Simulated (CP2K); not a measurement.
Two runs for the N K edge of maleimide. Run A: CP2K XAS_TDP, all-electron GAPW, PBEh(45%), aug-cc-pVDZ, TDA, no relativity. Run B differs in one setting.

First lines with a strength over 0.0015. A:

```csv
atom,energy (eV),states,"strength, one atom"
N3 (bonded to 2 C and H),399.23,1,0.0292
,399.56,1,0.0152
,400.83,1,0.0056
,401.69,1,0.0030
,401.87,1,0.0113
```

B:

```csv
atom,energy (eV),states,"strength, one atom"
N3 (bonded to 2 C and H),401.63,1,0.0314
,401.67,1,0.0179
,403.13,1,0.0058
,403.96,1,0.0029
,404.18,1,0.0142
```

Which was it: scalar relativity switched on, GW2X switched on, the basis, the functional?

The functional (functional from PBEh(45%) to BHandHLYP; the lines alone don't name the new value). A functional moves all lines by electronvolts and changes their spacings and strengths. Against PBEh(45%) in aug-cc-pVDZ, the leading line moves by +2.40 eV, to 401.63 eV; the strength of N3's goes from 0.0292 to 0.0314. The next line of N3 over the strength cut lies 0.04 eV higher, against 0.33.

Measured cost of the runs behind these results (CP2K, core-level spectrum, C4H3NO2, 10 atoms, basis aug-cc-pVDZ), all on 2 threads of Arm Neoverse V2, shared host:

| level | wall time |
| --- | --- |
| PBEh(45%), all-electron | 62 s |
| BHandHLYP, all-electron | 61 s |

[Banner, clock and machine lines of the logs are left out without a mark of their own.]

[Logs are printed without paths, hosts, clocks, repeated set-up lines and the standing remarks that a program may print on its own settings, such as how far it seeks lower states.]

[Hosts, paths, dates, database ids (printed as entryN), source tags and the programs' standing remarks are cut or masked in the printed files.]
